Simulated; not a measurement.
**Thickness series of a ZrN/WSe2/HfN junction**

Aim: the conductance of ZrN/WSe2/HfN junctions as the barrier thickens. The lower electrode is ZrN rock salt(111), the upper one HfN rock salt(111); the barrier is WSe2 2H layers (two layers in the relaxed core). In the first transport cell, after relaxation, the nearest pair of electrode and barrier is Zr–Se at 2.71 Å, along the normal, at the lower face and Hf–Se at 2.67 Å, along the normal, at the upper one. All share a net of side 3.253 Å, which strains the lower electrode by +0.0 %, the upper one by +1.6 % and the barrier by -1.4 %, against typed lattice constants near PBE's. The first steps treat the bulk electrodes alone.

Main program and level: unnamed code; PBE+D3(BJ) DFT, plane waves, PAW files, in the first sound run; inputs show where later runs differ.

### 1. The starting structure

It takes space group Fm-3m (No. 225, cubic). The conventional cell has a = 4.600 Å, b = 4.600 Å, c = 4.600 Å, α = 90.00°, β = 90.00°, γ = 90.00°. Nearest to Zr lie 6 N at 2.30 Å. N has 6 Zr at 2.30 Å nearest. Farther neighbours and most contacts between anions are not listed.

### 2. Layer spacing of the electrode, electrode ZrN rock salt(111)

The electrode is held to the junction's net and relaxed along the normal; its spacing is used for the ideal lead layers.

Input file input.yaml:

```yaml
crystal:
  lattice:
    - [3.253, 0.0, 0.0]
    - [-1.6265, 2.8171806385, 0.0]
    - [0.0, 0.0, 7.9669042219]
  atoms:
    - { symbol: Zr, position: [0.0, 0.0, 0.0] }
    - { symbol: "N", position: [0.3333333333, 0.6666666667, 0.1666666667] }
    - { symbol: Zr, position: [0.6666666667, 0.3333333333, 0.3333333333] }
    - { symbol: "N", position: [0.0, 0.0, 0.5] }
    - { symbol: Zr, position: [0.3333333333, 0.6666666667, 0.6666666667] }
    - { symbol: "N", position: [0.6666666667, 0.3333333333, 0.8333333333] }
kpoints:
  mp_grid: { grid: [12, 12, 4] }
scf:
  occupations: { method: fermi_dirac, width: 0.1 }
  max_iter: 150
hamiltonian:
  xc: pbe
  dispersion: d3bj
relax:
  f_tol: 0.01
  max_steps: 40
  cell: { fix: [a, b, angles] }
```

Command:

```
> dft run input.yaml --threads 4 --pin off --max-ram 10240MiB --backend cpu --events-out ev --progress --plain --runs-dir out
```

Numbers of over 12 decimals in the logs are rounded to 6 here.

What it wrote:

```text
Engine: dft, aarch64-unknown-linux-gnu
Pseudopotentials: kind: paw
Pseudopotential: Zr, paw, valence charge 12, recommended cutoff 420 eV (normal), Zr.paw
Pseudopotential: N, paw, valence charge 5, recommended cutoff 420 eV (normal), N.paw
Functional definition: PBE
  parameter kappa = 0.804
  parameter beta = 0.066725
  exchange = pbe_x(kappa = kappa, mu = beta*pi^2/3)
  correlation = pbe_c(beta = beta)
Crystal: 6 atoms, lattice volume = 73.011 Å³
Basis set: ecut = 420 eV, 1515 PW (Γ), exchange–correlation on 48×48×108 points (8 copies of the dense FFT grid, shifted against one another)
Bands: 32, of which v1, the nominal top of the filled ones, is band 26 counted from 1 (25 counted from 0)
Symmetry: 36 space group operations
Space group: R-3m (ITA 166), of the structure as read, at distance tolerance 4.2e-5 Å
k-points: 69 of 576
Non-local potential: Zr, projectors of the file, l = 0: 3, l = 1: 2, l = 2: 2, l = 3: 2
Non-local potential: N, projectors of the file, l = 0: 2, l = 1: 2, l = 2: 1
PAW form: soft (Blöchl's): semilocal exchange-correlation on the pseudo side does not see the compensation charge
PAW one-centre angular grid: Zr, 590 points (default); XC on 64 Gauss nodes
PAW one-centre angular grid: N, 110 points (default); XC on 64 Gauss nodes
Initial density: superposition of atomic densities (neutral atoms: chi_scale 0, normalization atom), corrected by the library's trained network
Initial wavefunctions: pseudopotential atomic-orbital guess
Functional: x = pbe(κ = 0.804, μ = 0.219515), c = pbe(β = 0.066725)
SCF iter   1: F=—  HF=-13716.500227 eV  |F-HF|=—  |Δ(HF+E_count)|=         —  Δρ=1.22e-3  dr2=1.19e-3  ethr=1.77e-3  ⟨swp⟩=4.6  Hψ=8368  notcnv=0
preconditioner: auto → Kerker (q_TF=auto, 2.570 Å⁻¹)  [metal: Δε(μ)=0.037 eV  Ē_g=17.380 eV  σ=0.100 eV  W_gap=0.09  n_scr=24 (ndim 8)  ℏωp=29.2 eV  f_vac=0.000  D(μ)=1.88/eV (n_scr^D=4)]
SCF iter   2: F=—  HF=-13716.498041 eV  |F-HF|=—  |Δ(HF+E_count)|=   2.19e-3  Δρ=4.34e-4  dr2=8.00e-5  ethr=2.34e-6  ⟨swp⟩=2.0  Hψ=4514  notcnv=0
SCF iter   3: F=—  HF=-13716.498103 eV  |F-HF|=—  |Δ(HF+E_count)|=   6.27e-5  Δρ=2.21e-4  dr2=2.21e-5  ethr=1.57e-7  ⟨swp⟩=2.1  Hψ=3212  notcnv=0
SCF iter   4: F=—  HF=-13716.498118 eV  |F-HF|=—  |Δ(HF+E_count)|=   1.45e-5  Δρ=3.71e-5  dr2=5.25e-7  ethr=4.34e-8  ⟨swp⟩=2.0  Hψ=3734  notcnv=0
SCF iter   5: F=—  HF=-13716.498118 eV  |F-HF|=—  |Δ(HF+E_count)|=   2.63e-7  Δρ=1.12e-5  dr2=1.02e-7  ethr=1.03e-9  ⟨swp⟩=2.0  Hψ=3887  notcnv=0
SCF iter   6: F=-13716.498118 eV  HF=-13716.498118 eV  |F-HF|=3.38e-10  |Δ(HF+E_count)|=   1.07e-8  Δρ=2.47e-6  dr2=2.98e-9  ethr=1.96e-10  ⟨swp⟩=3.7  Hψ=6160  notcnv=0
SCF 1 converged in 6 iterations: F = -13716.498118 eV  dr2 = 2.98e-9
  greatest PAW one-centre occupation: 0.995 electrons in one spin orbital (limit 2), on the Zr atom at site 4 (counted from 0), in its partial waves of l = 0
relax step   1: F+E_penalty+E_count = -13716.49811815 eV  Δ(F+E_penalty+E_count) = +0.000e0 eV  max|allowed force component| = 6.087e-27 eV/Å  Δτ_max = 0.0000 Å  P = -6.647 GPa  Ω = 73.011 Å³  fix = [a, b, alpha, beta, gamma]  reactions: a -6.628, b -6.628 GPa  (6 SCF iters, dr2 threshold 1.00e-7 eV, accepted)
Crystal: 6 atoms, lattice volume = 70.590 Å³
Basis set: ecut = 420 eV, 1369 PW (Γ), exchange–correlation on 48×48×108 points (8 copies of the dense FFT grid, shifted against one another)
Initial density: handed on by an earlier stage of this run
Initial wavefunctions: those handed on with the density
iter 1 solved again at ethr=4.01e-5 eV; its pass at ethr=3.10e-3 eV (dr2=2.05e-2 eV) is discarded
SCF iter   1: F=—  HF=-13716.504869 eV  |F-HF|=—  |Δ(HF+E_count)|=         —  Δρ=5.34e-3  dr2=2.08e-2  ethr=4.01e-5  ⟨swp⟩=1.3  Hψ=12117  notcnv=0
preconditioner: auto → Kerker (q_TF=auto, 2.584 Å⁻¹)  [metal: Δε(μ)=0.016 eV  Ē_g=17.520 eV  σ=0.100 eV  W_gap=0.04  n_scr=24 (ndim 8)  ℏωp=29.6 eV  f_vac=0.000  D(μ)=1.75/eV (n_scr^D=4)]
SCF iter   2: F=—  HF=-13716.500187 eV  |F-HF|=—  |Δ(HF+E_count)|=   4.68e-3  Δρ=1.42e-3  dr2=1.15e-3  ethr=4.01e-5  ⟨swp⟩=2.0  Hψ=3094  notcnv=0
SCF iter   3: F=—  HF=-13716.499992 eV  |F-HF|=—  |Δ(HF+E_count)|=   1.95e-4  Δρ=8.17e-4  dr2=4.20e-4  ethr=2.25e-6  ⟨swp⟩=1.0  Hψ=2208  notcnv=0
SCF iter   4: F=—  HF=-13716.499902 eV  |F-HF|=—  |Δ(HF+E_count)|=   8.97e-5  Δρ=1.15e-4  dr2=6.19e-6  ethr=8.23e-7  ⟨swp⟩=3.0  Hψ=4133  notcnv=0
SCF iter   5: F=-13716.499904 eV  HF=-13716.499904 eV  |F-HF|=3.98e-8  |Δ(HF+E_count)|=   1.09e-6  Δρ=1.73e-5  dr2=1.55e-7  ethr=1.18e-9  ⟨swp⟩=4.0  Hψ=7838  notcnv=0
SCF 2 converged in 5 iterations: F = -13716.499904 eV  dr2 = 1.55e-7
  greatest PAW one-centre occupation: 0.996 electrons in one spin orbital (limit 2), on the Zr atom at site 4 (counted from 0), in its partial waves of l = 0
relax step   2: F+E_penalty+E_count = -13716.49990359 eV  Δ(F+E_penalty+E_count) = -1.785e-3 eV  max|allowed force component| = 5.070e-27 eV/Å  Δτ_max = 0.0000 Å  P = +1.908 GPa  Ω = 70.590 Å³  energy of the carried Pulay correction = +5.563e-3 eV  fix = [a, b, alpha, beta, gamma]  (5 SCF iters, dr2 threshold 6.00e-7 eV, rejected (line search))
Crystal: 6 atoms, lattice volume = 71.870 Å³
Basis set: ecut = 420 eV, 1395 PW (Γ), exchange–correlation on 48×48×108 points (8 copies of the dense FFT grid, shifted against one another)
iter 1 solved again at ethr=1.25e-5 eV; its pass at ethr=3.10e-3 eV (dr2=6.39e-3 eV) is discarded
SCF iter   1: F=—  HF=-13716.527124 eV  |F-HF|=—  |Δ(HF+E_count)|=         —  Δρ=2.95e-3  dr2=6.55e-3  ethr=1.25e-5  ⟨swp⟩=1.2  Hψ=11198  notcnv=0
preconditioner: auto → Kerker (q_TF=auto, 2.577 Å⁻¹)  [metal: Δε(μ)=0.040 eV  Ē_g=17.430 eV  σ=0.100 eV  W_gap=0.10  n_scr=24 (ndim 8)  ℏωp=29.4 eV  f_vac=0.000  D(μ)=1.81/eV (n_scr^D=4)]
SCF iter   2: F=—  HF=-13716.525668 eV  |F-HF|=—  |Δ(HF+E_count)|=   1.46e-3  Δρ=7.67e-4  dr2=3.34e-4  ethr=1.25e-5  ⟨swp⟩=2.0  Hψ=3093  notcnv=0
SCF iter   3: F=—  HF=-13716.525614 eV  |F-HF|=—  |Δ(HF+E_count)|=   5.42e-5  Δρ=4.44e-4  dr2=1.26e-4  ethr=6.54e-7  ⟨swp⟩=1.0  Hψ=2208  notcnv=0
SCF iter   4: F=—  HF=-13716.525581 eV  |F-HF|=—  |Δ(HF+E_count)|=   3.29e-5  Δρ=6.08e-5  dr2=1.82e-6  ethr=2.46e-7  ⟨swp⟩=2.9  Hψ=4060  notcnv=0
SCF iter   5: F=—  HF=-13716.525588 eV  |F-HF|=—  |Δ(HF+E_count)|=   7.51e-6  Δρ=8.52e-6  dr2=4.15e-8  ethr=3.58e-9  ⟨swp⟩=2.0  Hψ=3336  notcnv=0
SCF iter   6: F=—  HF=-13716.525588 eV  |F-HF|=—  |Δ(HF+E_count)|=   1.86e-8  Δρ=2.58e-6  dr2=3.15e-9  ethr=8.13e-11  ⟨swp⟩=2.2  Hψ=3910  notcnv=0
SCF iter   7: F=-13716.525588 eV  HF=-13716.525588 eV  |F-HF|=1.27e-11  |Δ(HF+E_count)|=   1.38e-9  Δρ=2.68e-7  dr2=3.10e-11  ethr=1.00e-12  ⟨swp⟩=3.1  Hψ=9232  notcnv=0
SCF 3 converged in 7 iterations: F = -13716.525588 eV  dr2 = 3.10e-11
relax step   3: F+E_penalty+E_count = -13716.52558817 eV  Δ(F+E_penalty+E_count) = -2.747e-2 eV  max|allowed force component| = 8.613e-29 eV/Å  Δτ_max = 0.0000 Å  P = -2.795 GPa  Ω = 71.870 Å³  energy of the carried Pulay correction = +2.599e-3 eV  fix = [a, b, alpha, beta, gamma]  reactions: a -4.076, b -4.076 GPa  (7 SCF iters, accepted)
[...]
relax step   4: F+E_penalty+E_count = -13716.52571253 eV  Δ(F+E_penalty+E_count) = -1.244e-4 eV  max|allowed force component| = 3.258e-27 eV/Å  Δτ_max = 0.0000 Å  P = -2.650 GPa  Ω = 71.829 Å³  energy of the carried Pulay correction = +2.694e-3 eV  fix = [a, b, alpha, beta, gamma]  reactions: a -3.978, b -3.978 GPa  (3 SCF iters, dr2 threshold 1.37e-7 eV, accepted)
[...]
relax step   5: F+E_penalty+E_count = -13716.52336883 eV  Δ(F+E_penalty+E_count) = +2.344e-3 eV  max|allowed force component| = 2.602e-28 eV/Å  Δτ_max = 0.0000 Å  P = -2.701 GPa  Ω = 71.829 Å³  fix = [a, b, alpha, beta, gamma]  reactions: a -4.008, b -4.008 GPa  stress off target by 8.50e-2 GPa on what of the cell is left free  SCF on the basis re-selected at this cell (its energy is not comparable with the rows above)  (5 SCF iters)
[...]
relax step   6: F+E_penalty+E_count = -13716.52340663 eV  Δ(F+E_penalty+E_count) = -3.780e-5 eV  max|allowed force component| = 3.478e-27 eV/Å  Δτ_max = 0.0000 Å  P = -2.649 GPa  Ω = 71.814 Å³  energy of the carried Pulay correction = +3.395e-5 eV  fix = [a, b, alpha, beta, gamma]  reactions: a -3.974, b -3.974 GPa  (3 SCF iters, dr2 threshold 1.81e-8 eV, accepted)
iter 1 solved again at ethr=3.75e-8 eV; its pass at ethr=3.10e-3 eV (dr2=1.91e-5 eV) is discarded
SCF iter   1: F=—  HF=-13716.523381 eV  |F-HF|=—  |Δ(HF+E_count)|=         —  Δρ=5.06e-6  dr2=1.60e-8  ethr=3.75e-8  ⟨swp⟩=3.1  Hψ=15059  notcnv=0
SCF iter   2: F=—  HF=-13716.523387 eV  |F-HF|=—  |Δ(HF+E_count)|=   5.86e-6  Δρ=3.25e-6  dr2=7.29e-9  ethr=3.14e-11  ⟨swp⟩=2.0  Hψ=3749  notcnv=0
SCF iter   3: F=—  HF=-13716.523387 eV  |F-HF|=—  |Δ(HF+E_count)|=   1.78e-9  Δρ=9.83e-7  dr2=5.73e-10  ethr=1.43e-11  ⟨swp⟩=2.6  Hψ=3536  notcnv=0
SCF iter   4: F=-13716.523387 eV  HF=-13716.523387 eV  |F-HF|=1.46e-11  |Δ(HF+E_count)|=  7.28e-11  Δρ=4.44e-7  dr2=4.74e-11  ethr=1.00e-12  ⟨swp⟩=3.0  Hψ=8634  notcnv=0
SCF 7 converged in 4 iterations: F = -13716.523387 eV  dr2 = 4.74e-11
relax step   7: F+E_penalty+E_count = -13716.52338671 eV  Δ(F+E_penalty+E_count) = +1.993e-5 eV  max|allowed force component| = 3.651e-28 eV/Å  Δτ_max = 0.0000 Å  P = -2.650 GPa  Ω = 71.814 Å³  fix = [a, b, alpha, beta, gamma]  reactions: a -3.974, b -3.974 GPa  stress off target by 5.90e-4 GPa on what of the cell is left free  SCF on the basis re-selected at this cell (its energy is not comparable with the rows above)  (4 SCF iters)
basis re-selected at this cell: Δ(F+E_penalty+E_count) = +1.993e-5 eV, ΔP = -0.000 GPa vs the last step (what re-selecting the basis moved, of the pressure what is left beyond the Pulay correction that the steps carried, after the strain that the cell walked since its last selection, with what the two solves' SCF thresholds leave and, on support functions, any second-order correction that the steps lacked; it is no m [...]
SCF converged after 4 iterations
Free energy (F): -13716.523387 eV
Harris-Foulkes:  -13716.523387 eV  (|F-HF|=1.46e-11)
Internal energy: -13716.462650 eV  (E = F + TS)
E sigma→0 (E₀):  -13716.493018 eV
Entropy (-TS):   -0.060736 eV (-10.123 meV/atom)
Fermi energy:    17.801545 eV
--- Per-component energies (eV) ---
  E_band       = -71.646595
  E_kinetic    = 1404.310436
  E_local      = -1857.141683  (includes V_loc(G=0)·N_el)
  E_nonlocal   = 369.566050
  E_hartree    = 559.805664
  E_xc         = -673.340603
  E_vxc        = -812.964973  (∫ρ·V_xc dr)
  E_paw        = -9241.413446  (= ΣΔE_a)
  E_vpaw       = -295.028089  (= ΣTr[D̂ρ^β])
  E_aug_tail   = 0.000352  (compensation charges beyond the density's cutoff)
  E_ewald      = -4275.675098
  E_disp       = -2.574321  (pairwise vdW)
  E_smearing   = -0.060736  (= −TS)
  E_closure    = -0.000000  (closes the sum)
  Σ components = -13716.523387   (vs F -13716.523387, Δ=0.00e0)
--- Forces (eV/Å), atoms counted from 1 ---
  atom   1  Zr     0.00000000     0.00000000     0.00000000
  atom   2  N      0.00000000     0.00000000     0.00000000
  atom   3  Zr     0.00000000     0.00000000     0.00000000
  atom   4  N     -0.00000000    -0.00000000     0.00000000
  atom   5  Zr     0.00000000     0.00000000     0.00000000
  atom   6  N      0.00000000     0.00000000     0.00000000
  max |Σ_I F_I| component: 4.12e-28 eV/Å
--- Stress (GPa, compression-positive) ---
       -3.974149      -0.000000       0.000000
       -0.000000      -3.974149       0.000000
       -0.000000       0.000000      -0.000590
  P = ⅓ Tr σ = -2.6496 GPa (-26.496 kbar)
--- Relaxed structure (5 steps of the walk, 4 accepted, 2 SCFs on fresh bases) ---
  F+E_penalty+E_count = -13716.52338671 eV   max|allowed force component| = 3.651e-28 eV/Å   (the final SCF, on the basis selected at the relaxed cell)
  cell:  # Å, volume = 71.8139 Å³
    - [3.253000, 0, 0]
    - [-1.626500, 2.817181, 0]
    - [0, 0, 7.836275]
  atoms:
    - { symbol: Zr, position: [0, 0, 0] }
    - { symbol: N, position: [0.333333, 0.666667, 0.166667] }
    - { symbol: Zr, position: [0.666667, 0.333333, 0.333333] }
    - { symbol: N, position: [0, 0, 0.500000] }
    - { symbol: Zr, position: [0.333333, 0.666667, 0.666667] }
    - { symbol: N, position: [0.666667, 0.333333, 0.833333] }
```

It took 15 s on 4 threads of Arm Neoverse V1, shared host; peak memory 0.55 GiB; 53 s of CPU time.

This run has no spin polarisation although its electron count is odd.

The steps of the relaxation:

```tsv
step	energy less that of the first step (eV)	largest force component (eV/Å)	pressure (GPa)	volume (Å³)
1	0.0000	0.0000	-6.65	73.01
2	-0.0018	0.0000	1.91	70.59
3	-0.0275	0.0000	-2.80	71.87
4	-0.0276	0.0000	-2.65	71.83
5*	-0.0253	0.0000	-2.70	71.83
6	-0.0253	0.0000	-2.65	71.81
7*	-0.0253	0.0000	-2.65	71.81
```

Relaxation steps marked * repeat the geometry before them on a plane-wave basis chosen anew for their cell, so energy and pressure can jump there. Relaxation step 2 was tried and not accepted.

The run keeps the 36 symmetry operations that it works with, so distortions that break them were not tested.

```tsv
cell as run	before	after	change
a (Å)	3.253	3.253	-0.0 %
b (Å)	3.253	3.253	-0.0 %
c (Å)	7.967	7.836	-1.6 %
volume (Å³/atom)	12.17	11.97	-1.6 %
```

The relaxed structure:

```xyz
6
Lattice="3.2530 0.0000 0.0000 -1.6265 2.8172 0.0000 0.0000 0.0000 7.8363" Properties=species:S:1:pos:R:3 pbc="T T T"
Zr    0.0000    0.0000    0.0000
N     0.0000    1.8781    1.3060
Zr    1.6265    0.9391    2.6121
N     0.0000    0.0000    3.9181
Zr    0.0000    1.8781    5.2242
N     1.6265    0.9391    6.5302
```

This step gave:

```yaml
free_energy: -13716.5234 eV
fermi_energy: 17.80 eV
pressure: -2.650 GPa
```

(Part 1 of 6 ends here.)

[Logs are printed without paths, hosts, clocks, repeated set-up lines and the standing remarks that a program may print on its own settings, such as how far it seeks lower states.]

[Hosts, paths, dates, database ids (printed as entryN), source tags and the programs' standing remarks are cut or masked in the printed files.]
